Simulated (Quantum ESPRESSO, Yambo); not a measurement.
# A GW chain in Yambo: SnSeS (1T monolayer (Janus)), part 3 of 3

Wanted: ground state, empty states, screening and self-energy for SnSeS (1T monolayer (Janus)).

Quantum ESPRESSO 7.5 and Yambo 5.3.0; PBE and many-body steps on it, plane waves. Known limits of the many-body steps: not at the basis limit; no spin-orbit coupling.

So far. Step 3 (Bands along the symmetry lines): The gap is 0.962 eV, −0.059 eV from the run before at this level. Step 4 (Empty states on the mesh, 6×6×1 mesh, 127 bands): On this mesh the gap is 0.962 eV.

## 6. Screening and self-energy, 6×6×1 mesh, 127 bands, screening to 108.8 eV

Now the one-shot GW correction: screening in the RPA, then the self-energy of the levels asked for.

This step: G0W0 on PBE, plane waves, norm-conserving pseudopotentials.

The input, gw1.in:

```
HF_and_locXC
gw0
dyson
ppa
em1d
rim_cut
rim_w
RandQpts= 3000000
RandGvec= 100 RL
CUTGeo= "slab z"
RandGvecW= 9 RL
EXXRLvcs= 104 Ry
VXCRLvcs= 416 Ry
Chimod= "HARTREE"
% BndsRnXp
 1 | 127 |
%
NGsBlkXp= 8 Ry
% LongDrXp
 1 | 1 | 0 |
%
% GbndRnge
 1 | 127 |
%
DysSolver= "n"
ExtendOut
PPAPntXp= 27.21138 eV
% QPkrange
 1 | 1 | 25 | 28 |
 4 | 4 | 25 | 28 |
%
```

Started as:

```bash
OMP_NUM_THREADS=1 mpirun -n 8 yambo -F gw1.in -J gw1 -C gw1 > gw1.log
```

The log of the run:

```text
 Yambo, version 5.3.0

 [02] CORE Variables Setup
 =========================

  [... cell, symmetries and grids as in the set-up ...]

  [02.05] Energies & Occupations
  ==============================

  [X] === General ===
  [X] Electronic Temperature                        :  0.000000  0.000000 [eV K]
  [X] Bosonic    Temperature                        :  0.000000  0.000000 [eV K]
  [X] Finite Temperature mode                       : no
  [X] El. density                                   :  0.27876E+24 [cm-3]
  [X] Fermi Level                                   : -0.454078 [eV]

  [X] === Gaps and Widths ===
  [X] Conduction Band Min                           :  0.961699 [eV]
  [X] Valence Band Max                              :  0.000000 [eV]
  [X] Filled Bands                                  :  26
  [X] Empty Bands                                   :   27  127
  [X] Direct Gap                                    :  1.358855 [eV]
  [X] Direct Gap localized at k                     :   4
  [X] Indirect Gap                                  :  0.961699 [eV]
  [X] Indirect Gap between kpts                     :   1   4
  [X] Last valence band width                       :  0.774652 [eV]
  [X] 1st conduction band width                     :  1.298098 [eV]

 [03] Transferred momenta grid and indexing
 ==========================================

 IBZ Q-points                                      :   7
 BZ  Q-points                                      :   36

 K/Q-points units:
 rlu = crystal or reduced units; cc = cartesian coordinates; iku = interal k-units

 Q [1]          [rlu]:  0.000000  0.000000  0.000000
 Q [2]          [rlu]:  0.65926E-17  0.16667       0.0000
 Q [3]          [rlu]:  0.13185E-16  0.33333       0.0000
 Q [4]          [rlu]: -0.19778E-16 -0.50000       0.0000
 Q [5]          [rlu]:  0.166667  0.166667  0.000000
 Q [6]          [rlu]:  0.166667  0.333333  0.000000
 Q [7]          [rlu]:  0.333333  0.333333  0.000000

 [04] Coloumb potential Random Integration (RIM)
 ===============================================

 Performing RIM of v_slab

  [04.01] RIM initialization
  ==========================

  * Diagonal components only detected *

  8 x (sBL volume)        :  0.043788 [a.u.]
  sBZ random points       :  3000000
  Points outside the sBZ  :  24001124
  RL volume               :  0.197045 [a.u.]
  Integrated volume       :  0.197036 [a.u.]

  [04.02] RIM integrals
  =====================

  Gamma point sphere radius             :  0.039649 [a.u.]
  Points outside the sphere             :  2398760
  [Int_sBZ(q=0) 1/q^2]*(Vol_sBZ)^(-1/3) =:  7.501586
                                 should be <:  7.795600

  Summary of Coulomb integrals for non-metallic bands |Q|[au] RIM/Bare

  Q [1] 0.100000E-4 0.962285 * Q [2] 0.168858 1.002944
  Q [5] 0.292471 1.025942 * Q [3] 0.337716 1.024230
  Q [6] 0.446756 1.017703 * Q [4] 0.506574 1.014875
  Q [7] 0.584941 1.011225
  Non-periodic chartesian directions : none
  Optical renormalization            :  28.34589 [au]
  Polarizability dimension           : length

 [05] Coloumb potential CutOffslab
 =================================

 Cut directionsZ
 Slab Cutoff:Z
 Symmetry test passed : yes

 [06] Dipoles
 ============

  [06.01] Setup: observables and procedures
  =========================================

  [WARNING] [x,Vnl] slows the Dipoles computation. To neglect it rename the ns.kb_pp file

 [07] Dynamic Dielectric Matrix (PPA)
 ====================================

 [SLK-Inversion]  Pools        :  2
 [SLK-Inversion]  BLACS grid   :  2  2

 [WR./gw1//ndb.pp]---------------------------------------------------------------
  Brillouin Zone Q/K grids (IBZ/BZ)                :    7   36    7   36
  RL vectors                                       :  26593 [WF]
  Coulomb cutoff potential                         : slab z
  Electronic Temperature                           :  0.000000 [K]
  Bosonic    Temperature                           :  0.000000 [K]
  PPA    diel. fun.  energies                      : Perdew, Burke & Ernzerhof(X)+Perdew, Burke & Ernzerhof(C)
  wavefunctions                                    : Perdew, Burke & Ernzerhof(X)+Perdew, Burke & Ernzerhof(C)
  Global Gauge                                     : length
  X matrix size                                    :   511
  X band range                                     :    1  127
  X e/h energy range                               : -1.000000 -1.000000 [eV]
  X Time ordering                                  : R
  X Hxc Kernel                                     : HARTREE
  X Drude frequency                                :  0.000000  0.000000
  X poles                                          :  100.0000 [o/o]
  RL vectors in the sum                            :  26593
  [r,Vnl] included                                 : yes
  Field direction                                  :  0.707107E-5  0.707107E-5   0.00000
  BZ energy Double Grid                            : no
  BZ energy DbGd points                            : 0
  BZ Q point size factor                           : -1.000000
  X Optical Averaged directions                    : none

 [08] Local Exchange-Correlation + Non-Local Fock
 ================================================

 [VXC] Plane waves :  180431
 [EXS] Plane waves :  22635

 QP @ state[ 1 ] K range:  1  1
 QP @ state[ 1 ] b range:  25  28
 QP @ state[ 2 ] K range:   4   4
 QP @ state[ 2 ] b range:  25  28

 [xc] Functional : Perdew, Burke & Ernzerhof(X)+Perdew, Burke & Ernzerhof(C)
 [xc] LIBXC used to calculate xc functional
  PP Number of Atomic Species                      :  3
  NLCC RL compoments                               :  180431
  PP Number of Atomic Species                      :  3
  NLCC RL compoments                               :  180431

 [xc] E_xc :  -45.32147 [Ha]
      E_xc :  -90.64295 [Ry]

  Local XC kind (lXC) : Perdew, Burke & Ernzerhof(X)+Perdew, Burke & Ernzerhof(C)
  Non-Local XC kind (nlXC) : Hartree-Fock

  Corrections @ K [1] :  [eV]
 <25|nlXC|25> = -16.47535 -0.52677E-17 <25|lXC|25> = -14.45446  0.37763E-15
 <26|nlXC|26> = -16.47532 -0.15419E-16 <26|lXC|26> = -14.45447  0.47204E-16
 <27|nlXC|27> = -9.591016 -0.19264E-17 <27|lXC|27> = -12.84626 -0.18882E-15
 <28|nlXC|28> = -7.241624 -0.11258E-17 <28|lXC|28> = -11.27864  0.27322E-27

  Corrections @ K [4] :  [eV]
 <25|nlXC|25> = -15.97522  0.70721E-17 <25|lXC|25> = -13.16895  0.37763E-15
 <26|nlXC|26> = -16.20803  0.41492E-17 <26|lXC|26> = -13.86664 -0.28323E-15
 <27|nlXC|27> = -9.381036  0.48966E-17 <27|lXC|27> = -12.56506  0.88508E-17
 <28|nlXC|28> = -6.750512  0.22181E-17 <28|lXC|28> = -10.96965  0.48091E-29

 [09] Dyson equation: Newton solver
 ==================================

  [09.01] RIM-W interpolation
  ===========================

  [WARNING] RIM-W works only for 2D semiconductors with slab cutoff
  Found compatible q grid: 2D
  q_min[ 1 ]:  0.16667      0.32501E-13   0.0000     [rlu]
   0.166667  0.083333  0.000000 [iku]
  q_min[ 2 ]:  0.65926E-17  0.16667       0.0000     [rlu]
   0.10157E-10  0.16667       0.0000     [iku]
  G-vectors :   9
  G-vectors loaded:   63
  Number of interpolated frequencies:  2

  Evaluating coefficients q = 0
  Evaluating coefficients q = 0

  [09.02] RIM-W integrals
  =======================

  8 x (sBL volume)        :  0.043788 [a.u.]
  sBZ random points       :  3000000
  Points outside the sBZ  :  24001124
  RL volume               :  0.197045 [a.u.]
  Integrated volume       :  0.197036 [a.u.]

  [09.03] RIM integrals
  =====================

  Comparison between head Wc = W - v averages: < Wc > [au] RIM-W/RIM

   < -Wc [Q = 1] > 0.316423E-1 0.352773E-4 * < -Wc [Q = 2] > 0.005291 0.005119
   < -Wc [Q = 3] > 0.101410E-2 0.995618E-3 * < -Wc [Q = 4] > 0.350879E-3 0.347002E-3
   < -Wc [Q = 5] > 0.001467 0.001437 * < -Wc [Q = 6] > 0.498114E-3 0.493230E-3
   < -Wc [Q = 7] > 0.242439E-3 0.241221E-3

  Comparison between head Wc = W - v averages: < Wc > [au] RIM-W/RIM

   < -Wc [G = 1,G`=0] > 0.316423E-1 0.352773E-4 * < -Wc [G = 2,G`=0] >-0.001828 0.000000
   < -Wc [G = 3,G`=0] >-0.001828 0.000000 * < -Wc [G = 4,G`=0] >-0.992326E-5  0.00000
   < -Wc [G = 5,G`=0] >-0.990533E-5  0.00000 * < -Wc [G = 6,G`=0] > 0.143757E-3  0.00000
   < -Wc [G = 7,G`=0] > 0.143736E-3  0.00000 * < -Wc [G = 8,G`=0] >-0.257079E-4  0.00000
   < -Wc [G = 9,G`=0] >-0.257063E-4  0.00000

 [10] G0W0 (W PPA)
 =================

 [  GW  ] Bands range     :    1  127
 [GW/PPA] G damping       :  0.100000 [eV]

 QP @ state[ 1 ] K range:  1  1
 QP @ state[ 1 ] b range:  25  28
 QP @ state[ 2 ] K range:   4   4
 QP @ state[ 2 ] b range:  25  28

  Sc/G bands                                       :    1  127
  Sc/G damping                                     :  0.100000 ev
  Sc bands terminator                              : no
  Sx RL components                                 :  22635

  QP @ state[ 1 ] K range                          :  1  1
  QP @ state[ 1 ] b range                          :  25  28
  QP @ state[ 2 ] K range                          :   4   4
  QP @ state[ 2 ] b range                          :  25  28
  GF energies kind                                 : Perdew, Burke & Ernzerhof(X)+Perdew, Burke & Ernzerhof(C)
  GF WF`s kind                                     : Perdew, Burke & Ernzerhof(X)+Perdew, Burke & Ernzerhof(C)
  Xs energies kind                                 : Perdew, Burke & Ernzerhof(X)+Perdew, Burke & Ernzerhof(C)
  Xs WF`s kind                                     : Perdew, Burke & Ernzerhof(X)+Perdew, Burke & Ernzerhof(C)

 [14] Game Over & Game summary
```

Hardware: 8 MPI ranks of Arm Neoverse V1, shared host.

This step gave:

| Item | Value |
| --- | --- |
| G0W0 gap on the points computed | 2.159 eV |
| starting gap on the mesh | 0.9617 eV |
| k of the valence top | 0, 0, 0 |
| k of the conduction bottom | 0, -0.5, 0 |
| least direct G0W0 gap on the computed points | 2.671 eV |
| Z at the valence top | 0.7584 |
| Z at the conduction bottom | 0.7710 |

The gap on the mesh goes from 0.96 eV to 2.16 eV, a correction of +1.20 eV. The start differs from the 1.02 eV found before because the two sample other k points.

Limits: finite bands, cutoff and mesh; no spin-orbit coupling. v1 is the top filled band, c1 the lowest empty one. Levels before and after the correction, in eV, zero at the valence-band top of each column:

```csv
,conduction bottom,valence top
Kohn-Sham,0.96,0.00
G0W0,2.16,0.00
```

```csv
,level,energy (eV)
Kohn-Sham,Γ v2-v1,0.000
Kohn-Sham,Γ c1,1.644
Kohn-Sham,Γ c2,3.277
Kohn-Sham,(0 -0.5 0) v2,-0.717
Kohn-Sham,(0 -0.5 0) v1,-0.397
Kohn-Sham,(0 -0.5 0) c1,0.962
Kohn-Sham,(0 -0.5 0) c2,4.259
G0W0,Γ v2-v1,0.000
G0W0,Γ c1,2.859
G0W0,Γ c2,4.368
G0W0,(0 -0.5 0) v2,-0.974
G0W0,(0 -0.5 0) v1,-0.512
G0W0,(0 -0.5 0) c1,2.159
G0W0,(0 -0.5 0) c2,5.380
```

## 7. Where the time went

Times are wall times on the hardware named with each run, good to a factor of about two.

```csv
step,time,memory (GiB)
ground state,34 s,1.6
bands along the symmetry lines,15 s,1.4
empty states on the mesh,34 s,1.5
```

## 8. Outcome

```yaml
pbe_gap: 0.96 eV, indirect
g0w0_gap_on_the_mesh: 2.16 eV
gw_settings: 6×6×1 mesh, 127 bands, screening to 108.8 eV, Godby-Needs plasmon pole
known_limits: not at the basis limit; no spin-orbit coupling
```

G0W0 moves the gap on the mesh from 0.96 eV to 2.16 eV (+1.20 eV), with Z of 0.76 and 0.77 at the edges. Only 2 of the mesh's irreducible points were corrected, so a valley elsewhere could overtake. The dearest step here is «screening and self-energy». Bands and cutoff are finite, so the gap is not at the basis limit. The miss can reach some tenths of an eV and take either sign; the mesh is an error of its own. In the G0W0 run levels were corrected at 2 k points alone, so a gap called «on the mesh» is the least over those, and an edge elsewhere would be missed. The many-body steps are scalar-relativistic: spin-orbit coupling is not in them.

[Paths, hosts, dates, memory and timing lines, banners, echoed tables and standing remarks are left out of the program output.]

[Logs are printed without paths, hosts, clocks, repeated set-up lines and the standing remarks that a program may print on its own settings, such as how far it seeks lower states.]

[Runs of the session that timed out or met a known fault of the program may be left out.]

[Hosts, paths, dates, database ids (printed as entryN), source tags and the programs' standing remarks are cut or masked in the printed files.]
